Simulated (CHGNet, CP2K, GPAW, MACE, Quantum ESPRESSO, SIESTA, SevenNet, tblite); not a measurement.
# What went wrong? CP2K on generalised stacking fault on (111) (shuffle set) of a GaAs-GaSb solid solution (48 atoms)

Program: CP2K 2026.2, a calculation on a cell of 24 Ga, 10 Sb and 14 As, 25.0 Å³ an atom.

input.inp reads:

```
&GLOBAL
  PROJECT cell
  RUN_TYPE ENERGY_FORCE
  PRINT_LEVEL LOW
&END GLOBAL
&FORCE_EVAL
  METHOD QS
  STRESS_TENSOR ANALYTICAL
  &DFT
    BASIS_SET_FILE_NAME BASIS_MOLOPT_UZH
    POTENTIAL_FILE_NAME POTENTIAL_UZH
    &MGRID
      CUTOFF 800
      REL_CUTOFF 60
      NGRIDS 5
    &END MGRID
    &QS
      EPS_DEFAULT 1.0E-04
    &END QS
    &SCF
      SCF_GUESS ATOMIC
      EPS_SCF 1.0E-06
      MAX_SCF 25
      ADDED_MOS 33
      &DIAGONALIZATION
        ALGORITHM STANDARD
      &END DIAGONALIZATION
      &SMEAR ON
        METHOD FERMI_DIRAC
        ELECTRONIC_TEMPERATURE [K] 580
      &END SMEAR
      &MIXING
        METHOD BROYDEN_MIXING
        ALPHA 0.15
        NBROYDEN 8
      &END MIXING
      &PRINT
        &RESTART OFF
        &END RESTART
      &END PRINT
    &END SCF
    &XC
      &XC_FUNCTIONAL PBE
      &END XC_FUNCTIONAL
    &END XC
    &PRINT
      &MULLIKEN ON
      &END MULLIKEN
      &HIRSHFELD ON
        SHAPE_FUNCTION DENSITY
      &END HIRSHFELD
      &MO ON
        EIGENVALUES T
        OCCUPATION_NUMBERS T
        MO_INDEX_RANGE 205 228
        &EACH
          QS_SCF 0
        &END EACH
        ADD_LAST NUMERIC
      &END MO
    &END PRINT
  &END DFT
  &SUBSYS
    &CELL
      A 8.26650 0.00000 0.00000
      B 0.00000 7.15900 0.00000
      C 3.44440 0.00000 20.24871
    &END CELL
    &COORD
      Ga 6.19560 3.57843 19.02812
      Sb 6.18875 3.55616 1.31718
      Ga 6.23814 5.91398 2.13725
      As 6.11322 5.98328 4.63209
      Ga 10.32116 3.53733 19.05728
      As 2.04802 3.56325 1.24064
      Ga 2.04412 5.93517 2.10607
      As 2.07169 5.97061 4.61144
      Ga 4.14888 0.00064 18.99835
      As 4.12215 7.14733 1.28478
[... 34 atom lines left out ...]
      Ga 8.25130 4.74921 15.64476
      As 8.23482 4.76496 18.08412
      Ga 10.34884 1.19147 15.66177
      Sb 10.30494 1.25111 18.14062
    &END COORD
    &KIND Ga
      BASIS_SET DZVP-MOLOPT-PBE-GTH-q13
      POTENTIAL GTH-PBE-q13
    &END KIND
    &KIND Sb
      BASIS_SET DZVP-MOLOPT-PBE-GTH-q5
      POTENTIAL GTH-PBE-q5
    &END KIND
    &KIND As
      BASIS_SET DZVP-MOLOPT-PBE-GTH-q5
      POTENTIAL GTH-PBE-q5
    &END KIND
  &END SUBSYS
  &PRINT
    &FORCES ON
    &END FORCES
    &STRESS_TENSOR ON
    &END STRESS_TENSOR
  &END PRINT
&END FORCE_EVAL
```

On the command line:

```
OMP_NUM_THREADS=2 cp2k.psmp -i input.inp > output.txt
```

The program printed:

```text
CP2K| version string:                                       CP2K version 2026.2
 CP2K| Input file name                                                 input.inp
 GLOBAL| Basis set file name                                    BASIS_MOLOPT_UZH
 GLOBAL| Potential file name                                       POTENTIAL_UZH
 GLOBAL| Run type                                                   ENERGY_FORCE
 GLOBAL| Total number of message passing processes                             1
 GLOBAL| Number of threads for this process                                    2
 TOTAL NUMBERS AND MAXIMUM NUMBERS
  Total number of            - Atomic kinds:                                   3
                             - Atoms:                                         48
                             - Shell sets:                                    48
                             - Shells:                                       288
                             - Primitive Cartesian functions:                240
                             - Cartesian basis functions:                   1056
                             - Spherical basis functions:                    912
  Maximum angular momentum of- Orbital basis functions:                        3
                             - Local part of the GTH pseudopotential:          0
                             - Non-local part of the GTH pseudopotential:      4
 SCF PARAMETERS         Density guess:                                    ATOMIC
                        max_scf:                                              25
                        eps_scf:                                        1.00E-06
                        added MOs                                        33    0
                        Mixing method:                            BROYDEN_MIXING
                                                charge density mixing in g-space
                        Smear method:                                FERMI_DIRAC
                        Electronic temperature [K]:                        580.0
                        Electronic temperature [a.u.]:                  1.84E-03
                        Accuracy threshold:                             1.00E-10
 *   ___                                                                       *
 *  /   \                                                                      *
 * [ABORT]                                                                     *
 *  \___/    Cholesky decompose failed: the matrix is not positive definite or *
 *    |                              ill-conditioned.                          *
 *  O/|                                                                        *
 * /| |                                                                        *
```

Run time: 2.6 s. Hardware: 2 threads of Arm Neoverse V2, shared host; peak memory 0.82 GiB.

Banners, paths, timers and routine set-up lines are dropped from the logs unmarked, and long logs keep their key lines alone; longer cuts are marked.

Q: Name the fault.

Integrals screened far too loosely: EPS_DEFAULT 0.0001.

The run ended with an error.

[Also dropped from logs without a mark: logging warnings of Python, and SIESTA's first energy breakdown and zero terms.]

[Logs are printed without paths, hosts, clocks, repeated set-up lines and the standing remarks that a program may print on its own settings, such as how far it seeks lower states.]

[Hosts, paths, dates, database ids (printed as entryN), source tags and the programs' standing remarks are cut or masked in the printed files.]

[This study's Quantum ESPRESSO runs used version 7.5.]
